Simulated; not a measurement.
# GeH5CI3N2 (CH(NH2)2GeI3): the gap up the ladder of methods

Aim: the gap of GeH5CI3N2 (CH(NH2)2GeI3) at several levels of theory on one structure, with the time that each takes.

Program: an electronic-structure code. Level of theory: density functionals, hybrids and G0W0, plane waves, PAW. Results are calculated unless marked as measured.

The structure was built from a prototype and need not be the compound's stable phase.

**1. Set-up**

The cell holds 12 atoms: 1 C, 5 H, 2 N, 1 Ge and 3 I. Cell: a = 6.263 Å, b = 6.255 Å, c = 6.193 Å, α = 95.3°, β = 81.9°, γ = 96.4°.

The structure was relaxed with PBE-D3(BJ). The runs that relaxed it are not among those shown. Spin-orbit coupling is left out unless a step names it. The default PAW set here is soft_2. Its files were made with PBE.

**2. PBE on the 4×4×4 mesh**

Levels along a band path and on the mesh show where this functional puts the band edges.

This step: DFT, PBE, plane waves, PAW.

input.yaml reads:

```yaml
crystal:
  lattice:
    - [6.2384832239, -0.3379738535, 0.4320342698]
    - [-0.3379738535, 6.2395832864, -0.2789556814]
    - [0.4320342698, -0.2789556814, 6.1712388759]
  atoms:
    - { symbol: C, position: [-0.0493036355, 0.9526587887, 0.0033683795] }
    - { symbol: H, position: [-0.1702388719, 0.812630542, 0.0142619504] }
    - { symbol: "N", position: [0.9282873907, 0.0967652466, 0.8692518471] }
    - { symbol: "N", position: [0.1076796219, -0.0347517139, 0.1249410986] }
    - { symbol: H, position: [0.8055667279, 1.0719020478, -0.2262599274] }
    - { symbol: H, position: [0.1100193266, 0.8485945421, 0.2294465327] }
    - { symbol: H, position: [1.0347575629, 0.2314315761, 0.8491049258] }
    - { symbol: H, position: [0.2265613843, 0.0913559753, 1.1219052361] }
    - { symbol: Ge, position: [0.5451493448, 0.4427325517, 0.5340281533] }
    - { symbol: I, position: [0.4586229076, 0.4820674583, -0.0155177926] }
    - { symbol: I, position: [0.5123242953, -0.0018256968, 0.4976428385] }
    - { symbol: I, position: [-0.0104898135, 0.5207706759, 0.4950667351] }
kpoints:
  mp_grid: { grid: [4, 4, 4] }
  band_path:
    path:
      - [[0.0, 0.0, 0.0], [0.5, 0.0, 0.0], [0.5, 0.5, 0.0], [0.0, 0.0, 0.0], [0.5, 0.5, 0.5], [0.5, 0.0, 0.0]]
      - [[0.5, 0.5, 0.0], [0.5, 0.5, 0.5]]
    npoints: 10
hamiltonian:
  xc: pbe
scf:
  occupations: { method: fermi_dirac, width: 0.02 }
  n_extra_bands: 8
output:
  eigenvalues: true
  write_density: true
  write_potential: true
  elf: true
  volumetric_format: npy
```

Command:

```sh
$ dft run input.yaml --threads 3 --pin off --max-ram 92160MiB --backend cuda --events-out ev --progress --plain --runs-dir out --devices 1 --max-vram 13GiB  # rebuilt from the run's record
```

Numbers of over 12 decimals in the logs are rounded to 6 here.

The log of the run:

```text
scf.n_extra_bands = 8 over 42 filled bands (N_el = 84.0): the run solves 50 bands
GPUs: using 1 of 1 available (devices: 1).
Engine: dft, x86_64-unknown-linux-gnu
Pseudopotentials: kind: paw
Pseudopotential: C, paw, valence charge 4, recommended cutoff 420 eV (normal), C.paw
Pseudopotential: H, paw, valence charge 1, recommended cutoff 420 eV (normal), H.paw
Pseudopotential: N, paw, valence charge 5, recommended cutoff 420 eV (normal), N.paw
Pseudopotential: Ge, paw, valence charge 14, recommended cutoff 420 eV (normal), Ge.paw
Pseudopotential: I, paw, valence charge 17, recommended cutoff 420 eV (normal), I.paw
Functional definition: PBE
  parameter kappa = 0.804
  parameter beta = 0.066725
  exchange = pbe_x(kappa = kappa, mu = beta*pi^2/3)
  correlation = pbe_c(beta = beta)
device memory: the entry about to start is reckoned to put 5.0 GiB on a device that reports 69.3 GiB free (of which the cap on the GPU budget leaves the run 13.0 GiB)
GPU FFT provider: cuFFT
GPU libraries: cuBLAS 13.8.2, cuFFT 12.4.0, cuSOLVER 12.3.4
Crystal: 12 atoms, lattice volume = 237.945 Å³
Basis set: ecut = 420 eV, 4661 PW (Γ)
Bands: 50, of which v1, the nominal top of the filled ones, is band 42 counted from 1 (41 counted from 0)
Symmetry: 1 space group operations
Space group: P1 (ITA 1), of the structure as read, at distance tolerance 6.2e-5 Å
k-points: 36 of 64 (time reversal used)
Non-local potential: C, projectors of the file, l = 0: 2, l = 1: 2, l = 2: 1
Non-local potential: H, projectors of the file, l = 0: 2, l = 1: 1
Non-local potential: N, projectors of the file, l = 0: 2, l = 1: 2, l = 2: 1
Non-local potential: Ge, projectors of the file, l = 0: 2, l = 1: 2, l = 2: 3, l = 3: 1
Non-local potential: I, projectors of the file, l = 0: 2, l = 1: 2, l = 2: 2, l = 3: 2
PAW form: soft (Blöchl's): semilocal exchange-correlation on the pseudo side does not see the compensation charge
PAW one-centre angular grid: C, 110 points (default); XC on 64 Gauss nodes
PAW one-centre angular grid: H, 110 points (default); XC on 64 Gauss nodes
PAW one-centre angular grid: N, 110 points (default); XC on 64 Gauss nodes
PAW one-centre angular grid: Ge, 590 points (default); XC on 64 Gauss nodes
PAW one-centre angular grid: I, 590 points (default); XC on 64 Gauss nodes
Initial density: superposition of atomic densities (neutral atoms: chi_scale 0, normalization atom), corrected by the library's trained network
Initial wavefunctions: pseudopotential atomic-orbital guess
GPU buffer pool allocated for 91125 grid points (all kernels)
GPU transforms: local potential and band sums: pruned to the plane-wave sphere, on 45×45×45
Functional: x = pbe(κ = 0.804, μ = 0.219515), c = pbe(β = 0.066725)
SCF iter   1: F=—  HF=-27935.659292 eV  |F-HF|=—  |Δ(HF+E_count)|=         —  Δρ=3.15e-3  dr2=4.09e-2  ethr=1.77e-3  ⟨swp⟩=9.4  Hψ=8250  notcnv=0  defer=3
preconditioner: auto → Resta (q_TF=auto, 2.294 Å⁻¹)  ε∞=3.3  [insulator: Δε(μ)=1.568 eV  Ē_g=10.047 eV  σ=0.020 eV  W_gap=1.00  n_scr=50 (ndim 8)  ℏωp=15.2 eV  f_vac=0.130  D(μ)=0.00/eV (n_scr^D=0)  ε∞_Penn≈3.3]
SCF iter   2: F=—  HF=-27935.647728 eV  |F-HF|=—  |Δ(HF+E_count)|=   1.16e-2  Δρ=1.49e-3  dr2=1.01e-2  ethr=4.87e-5  ⟨swp⟩=3.0  Hψ=3319  notcnv=0  defer=131
SCF iter   3: F=—  HF=-27935.645070 eV  |F-HF|=—  |Δ(HF+E_count)|=   2.66e-3  Δρ=4.17e-4  dr2=1.02e-3  ethr=1.20e-5  ⟨swp⟩=2.3  Hψ=2521  notcnv=0  defer=131
SCF iter   4: F=—  HF=-27935.645069 eV  |F-HF|=—  |Δ(HF+E_count)|=   6.56e-7  Δρ=2.16e-4  dr2=1.32e-4  ethr=1.21e-6  ⟨swp⟩=2.0  Hψ=2515  notcnv=0  defer=131
SCF iter   5: F=—  HF=-27935.644811 eV  |F-HF|=—  |Δ(HF+E_count)|=   2.58e-4  Δρ=1.16e-4  dr2=3.43e-5  ethr=1.57e-7  ⟨swp⟩=2.0  Hψ=2440  notcnv=0  defer=131
SCF iter   6: F=—  HF=-27935.645200 eV  |F-HF|=—  |Δ(HF+E_count)|=   3.89e-4  Δρ=3.89e-5  dr2=3.82e-6  ethr=4.08e-8  ⟨swp⟩=2.0  Hψ=2333  notcnv=0  defer=131
SCF iter   7: F=—  HF=-27935.645202 eV  |F-HF|=—  |Δ(HF+E_count)|=   1.59e-6  Δρ=1.19e-5  dr2=3.94e-7  ethr=4.55e-9  ⟨swp⟩=2.0  Hψ=2460  notcnv=0  defer=131
SCF iter   8: F=-27935.645202 eV  HF=-27935.645202 eV  |F-HF|=4.38e-8  |Δ(HF+E_count)|=   3.03e-7  Δρ=4.72e-6  dr2=6.24e-8  ethr=1.19e-10  ⟨swp⟩=12.0  Hψ=6732  notcnv=0
SCF 1 converged in 8 iterations: F = -27935.645202 eV  dr2 = 6.24e-8
[...]
device memory: the entry about to start is reckoned to put 3.8 GiB on a device that reports 46.2 GiB free (of which the cap on the GPU budget leaves the run 13.0 GiB)
NSCF: frozen V_eff on 62 k-points
SCF converged after 8 iterations
Free energy (F): -27935.645202 eV
Harris-Foulkes:  -27935.645202 eV  (|F-HF|=4.38e-8)
Internal energy: -27935.645202 eV  (E = F + TS)
E sigma→0 (E₀):  -27935.645202 eV
Fermi energy:    4.231106 eV
--- Per-component energies (eV) ---
  E_band       = -1578.879356
  E_kinetic    = 1096.771598
  E_local      = -10589.253859  (includes V_loc(G=0)·N_el)
  E_nonlocal   = 269.015271
  E_hartree    = 4980.369915
  E_xc         = -668.116438
  E_vxc        = -713.656952  (∫ρ·V_xc dr)
  E_paw        = -16821.389313  (= ΣΔE_a)
  E_vpaw       = -1602.499681  (= ΣTr[D̂ρ^β])
  E_aug_tail   = -0.005952  (compensation charges beyond the density's cutoff)
  E_ewald      = -6203.036425
  E_smearing   = -0.000000  (= −TS)
  E_closure    = -0.000000  (closes the sum)
  Σ components = -27935.645202   (vs F -27935.645202, Δ=0.00e0)
--- Band table (eV; the first three rows and the last of 36) ---
  k-point 0: bands = [... 38 lower, 2.1839, 2.3794, 2.5188, 2.6251, 6.4491, 6.7883, 7.5263, 7.6595, ... 4 higher]
  k-point 1: bands = [... 38 lower, 2.1570, 2.2647, 2.4390, 2.5049, 6.4783, 6.7117, 7.3207, 7.9169, ... 4 higher]
  k-point 2: bands = [... 38 lower, 1.9838, 2.0951, 2.4512, 2.7976, 5.9300, 6.5039, 7.2614, 8.0983, ... 4 higher]
  k-point 35: bands = [... 38 lower, 2.5612, 2.8069, 2.8388, 3.4448, 5.0174, 5.3540, 5.5833, 6.5571, ... 4 higher]
```

Run time: 11 s. Hardware: 1 × NVIDIA H100 80GB HBM3 (shared by 6 runs) with 3 threads of AMD EPYC 7R13 (Zen 3), shared host; peak memory 1.1 GiB; 10 s of CPU time.

The column dr2 measures how far the density is from self-consistency, as an energy; F and HF (Harris–Foulkes) agree once it is small.

Numbers from this step:

```yaml
filled_bands: 42
gap: 1.572 eV
valence_top_at: R
conduction_bottom_at: k = (0.500, 0.500, 0.450)
least_direct_gap: 1.573 eV
```

Over mesh and path the gap is 1.572 eV, from k = (0.500, 0.500, 0.500) to k = (0.500, 0.500, 0.450), and equal within 1 meV to the least direct gap at k = (0.500, 0.500, 0.500).

**3. PBE+SOC on the 4×4×4 mesh**

This run has two-component orbitals with spin-orbit coupling.

This step: DFT, PBE with spin-orbit coupling, plane waves, PAW.

Edit input.yaml of step 2 so:

```diff
@@ -22,5 +22,8 @@
     path:
-      - [[0.0, 0.0, 0.0], [0.5, 0.0, 0.0], [0.5, 0.5, 0.0], [0.0, 0.0, 0.0], [0.5, 0.5, 0.5], [0.5, 0.0, 0.0]]
-      - [[0.5, 0.5, 0.0], [0.5, 0.5, 0.5]]
-    npoints: 10
+      - [0.0, 0.0, 0.0]
+      - [0.5, 0.0, 0.0]
+      - [0.5, 0.5, 0.0]
+      - [0.5, 0.5, 0.5]
+      - [0.5, 0.5, 0.45]
+    npoints: 1
 hamiltonian:
@@ -28,9 +31,8 @@
 scf:
-  occupations: { method: fermi_dirac, width: 0.02 }
-  n_extra_bands: 8
+  occupations: { method: fixed }
+  n_extra_bands: 16
+magnetization:
+  noncollinear: true
+  spin_orbit: true
 output:
   eigenvalues: true
-  write_density: true
-  write_potential: true
-  elf: true
-  volumetric_format: npy
```

The log of the run:

```text
[...]
GPUs: using 1 of 1 available (devices: 1).
[...]
non-collinear run that drives no moment, with spin-orbit: no starting moment large enough to seed its density (crystal.atoms[].spin), no starting occupations that ask for one, no magnetisation constraint and no magnetic field, so the semilocal B_xc is pinned to zero
[...]
GPU FFT provider: cuFFT
GPU libraries: cuBLAS 13.8.2, cuFFT 12.4.0, cuSOLVER 12.3.4
Crystal: 12 atoms, lattice volume = 237.945 Å³
Basis set: ecut = 420 eV, 4661 PW (Γ)
Bands: 100, of which v1, the nominal top of the filled ones, is band 84 counted from 1 (83 counted from 0)
Symmetry: 1 space group operations + 1 with time reversal
[...]
k-points: 36 of 64 (time reversal used)
Projection manifold: j_resolved (fully-relativistic pseudo-atomic orbitals)
[...]
GPU buffer pool allocated for 91125 grid points (all kernels)
[...]
site 7: m = (+0.0000, +0.0000, +0.0000) μB, |m| = 0.0000 μB  (R = 0.42 Å)
  site 8: m = (+0.0000, +0.0000, +0.0000) μB, |m| = 0.0000 μB  (R = 1.14 Å)
  site 9: m = (+0.0000, +0.0000, +0.0000) μB, |m| = 0.0000 μB  (R = 1.14 Å)
  site 10: m = (+0.0000, +0.0000, +0.0000) μB, |m| = 0.0000 μB  (R = 1.10 Å)
  site 11: m = (+0.0000, +0.0000, +0.0000) μB, |m| = 0.0000 μB  (R = 1.12 Å)
Free energy (F): -27944.872422 eV
[...]
Internal energy: -27944.872422 eV  (E = F + TS)
E sigma→0 (E₀):  -27944.872422 eV
Fermi energy:    3.590455 eV
[...]
--- Band table (eV; the first three rows and the last of 36) ---
  k-point 0: bands = [... 80 lower, 2.6650, 2.6650, 2.8452, 2.8452, 6.4425, 6.4425, 6.7996, 6.7996, ... 12 higher]
  k-point 1: bands = [... 80 lower, 2.5357, 2.6428, 2.6801, 2.7621, 6.4650, 6.4754, 6.6792, 6.7714, ... 12 higher]
  k-point 2: bands = [... 80 lower, 2.5659, 2.5659, 2.9235, 2.9235, 5.9483, 5.9483, 6.4959, 6.4959, ... 12 higher]
  k-point 35: bands = [... 80 lower, 3.0271, 3.0271, 3.5905, 3.5905, 5.0334, 5.0334, 5.3729, 5.3729, ... 12 higher]
[key lines of the parts left out:]
SCF converged after 10 iterations
Magnetization: |M| = 0.0000 μB,  M = (+0.0000, +0.0000, +0.0000) μB
```

Wall time 10 s (1 × NVIDIA H100 80GB HBM3 (shared by 6 runs) with 3 threads); peak memory 1.1 GiB; 18 s of CPU time.

This step gave:

```
gap                  : 1.410 eV
valence top at       : k = (0.500, 0.500, 0.450)
conduction bottom at : k = (0.500, 0.500, 0.450)
least direct gap     : 1.410 eV
```

Over mesh and listed points the gap is 1.410 eV, direct, at k = (0.500, 0.500, 0.450). On the 4×4×4 mesh alone the same run gives 1.443 eV, so that mesh misses an edge of PBE+SOC: 1.443 − 1.410 = +0.033 eV. PBE+SOC against PBE: 1.410 − 1.572 = −0.162 eV. Mesh, set of files and cutoff are the same, but the valence top lies at another k point, so this need not be the shift of one pair of states. The spin-orbit run sees mesh and listed points alone, so its gap is an upper bound: the coupling can move an edge off these points, the more so as this crystal has no centre of inversion, and the change over the zone, its sign included where it is small, is not known.

**4. r2SCAN on the 4×4×4 mesh**

r2SCAN is a meta-GGA: it depends on the kinetic-energy density as well as on the density and its gradient.

This step: DFT, r2SCAN, plane waves, PAW.

Edit input.yaml of step 3 so:

```diff
@@ -29,10 +29,11 @@
 hamiltonian:
-  xc: pbe
+  xc: r2scan
 scf:
   occupations: { method: fixed }
-  n_extra_bands: 16
-magnetization:
-  noncollinear: true
-  spin_orbit: true
+  n_extra_bands: 8
 output:
   eigenvalues: true
+  write_density: true
+  write_potential: true
+  elf: true
+  volumetric_format: npy
```

The log of the run:

```text
[...]
GPUs: using 1 of 1 available (devices: 1).
[...]
GPU FFT provider: cuFFT
GPU libraries: cuBLAS 13.8.2, cuFFT 12.4.0, cuSOLVER 12.3.4
Crystal: 12 atoms, lattice volume = 237.945 Å³
Basis set: ecut = 500 eV, 6035 PW (Γ), exchange–correlation on 192×192×192 points (64 copies of the dense FFT grid, shifted against one another)
[...]
--- Band table (eV; the first three rows and the last of 36) ---
  k-point 0: bands = [... 38 lower, 1.8548, 2.0452, 2.1746, 2.2875, 6.5770, 6.8493, 7.6705, 7.8129, ... 4 higher]
  k-point 1: bands = [... 38 lower, 1.8210, 1.9362, 2.1065, 2.1746, 6.5995, 6.7622, 7.3933, 8.0726, ... 4 higher]
  k-point 2: bands = [... 38 lower, 1.6337, 1.7511, 2.1091, 2.5244, 5.9541, 6.6299, 7.3325, 8.1894, ... 4 higher]
  k-point 35: bands = [... 38 lower, 2.2306, 2.4734, 2.5104, 3.2608, 5.0270, 5.3867, 5.6178, 6.6940, ... 4 higher]
[key lines of the parts left out:]
SCF converged after 8 iterations
Free energy (F): -27991.809600 eV
Fermi energy:    3.260794 eV
```

Elapsed: 12 s, on 1 × NVIDIA H100 80GB HBM3 (shared by 6 runs) with 3 threads; peak memory 1.5 GiB.

Numbers from this step:

```yaml
gap: 1.766 eV
valence_top_at: R
conduction_bottom_at: R
least_direct_gap: 1.766 eV
```

Over mesh and listed points the gap is 1.766 eV, direct, at k = (0.500, 0.500, 0.500). r2SCAN against PBE: 1.766 − 1.572 = +0.194 eV. The runs also differ in plane-wave cutoff (420 eV and 500 eV), and the conduction bottom lies at another k point, so how much of this comes from the functional alone is not known.

**5. HSE06 on the 2×2×2 mesh**

HSE06 mixes in a quarter of exact exchange at short range.

This step: DFT, HSE06, plane waves, PAW.

Edit input.yaml of step 4 so:

```diff
@@ -19,3 +19,3 @@
 kpoints:
-  mp_grid: { grid: [4, 4, 4] }
+  mp_grid: { grid: [2, 2, 2] }
   band_path:
@@ -29,3 +29,3 @@
 hamiltonian:
-  xc: r2scan
+  xc: hse06
 scf:
```

The log of the run:

```text
[...]
GPUs: using 1 of 1 available (devices: 1).
[...]
davidson cushion auto → on  (no smearing: the cushion is to keep the highest requested band from converging to the state above it; pin scf.eigensolver.cushion to override)
[...]
GPU FFT provider: cuFFT
GPU libraries: cuBLAS 13.8.2, cuFFT 12.4.0, cuSOLVER 12.3.4
Crystal: 12 atoms, lattice volume = 237.945 Å³
Basis set: ecut = 420 eV, 4661 PW (Γ)
[...]
E sigma→0 (E₀):  -27950.106423 eV
Fermi energy:    3.030511 eV
[...]
--- Band table (eV; the first three rows and the last of 8) ---
  k-point 0: bands = [... 38 lower, 1.5116, 1.7235, 1.8473, 1.9725, 7.0224, 7.0765, 7.8906, 8.0288, ... 4 higher]
  k-point 1: bands = [... 38 lower, 1.2729, 1.4005, 1.7901, 2.2441, 6.1918, 7.0773, 7.6161, 8.5229, ... 4 higher]
  k-point 2: bands = [... 38 lower, 1.3065, 1.5966, 1.9016, 2.0389, 5.9446, 7.1704, 7.4592, 8.3025, ... 4 higher]
  k-point 7: bands = [... 38 lower, 1.9112, 2.1530, 2.1900, 3.0305, 5.1812, 5.5714, 5.8066, 7.1836, ... 4 higher]
[key lines of the parts left out:]
Free energy (F): -27950.106423 eV
```

The job ended after 19 s (1 × NVIDIA H100 80GB HBM3 (shared by 6 runs) with 3 threads; peak memory 1.3 GiB; 23 s of CPU time).

Numbers from this step:

| Quantity | Value |
| --- | --- |
| gap | 2.151 eV |
| valence top at | R |
| conduction bottom at | R |
| least direct gap | 2.151 eV |
| exact-exchange fraction | 0.25 |

Over mesh and listed points the gap is 2.151 eV, direct, at k = (0.500, 0.500, 0.500). HSE06 against PBE: 2.151 − 1.572 = +0.579 eV. The runs also differ in mesh (4×4×4 and 2×2×2), and the conduction bottom lies at another k point, so how much of this comes from the functional alone is not known.

(Part 1 of 2 ends here.)

[Paths, hosts, dates, memory and timing lines, banners, echoed tables and standing remarks are left out of the program output.]

[Logs are printed without paths, hosts, clocks, repeated set-up lines and the standing remarks that a program may print on its own settings, such as how far it seeks lower states.]

[Runs of the session that timed out or met a known fault of the program may be left out.]

[Cells called generated may have been cut or substituted from an entry of the Crystallography Open Database or the Materials Project.]

[Hosts, paths, dates, database ids (printed as entryN), source tags and the programs' standing remarks are cut or masked in the printed files.]

[Where an RPA ε∞ is given, it is that of the G0W0 mesh and is not shown converged in it. Names of k-points follow the symmetry that the program found, which can be lower than the space group named. Band edges on a path are those of the sampled points; other points can move an edge, and change direct to indirect where valleys lie close.]

[Hybrid gaps are those of their k-mesh and are not shown converged in it.]
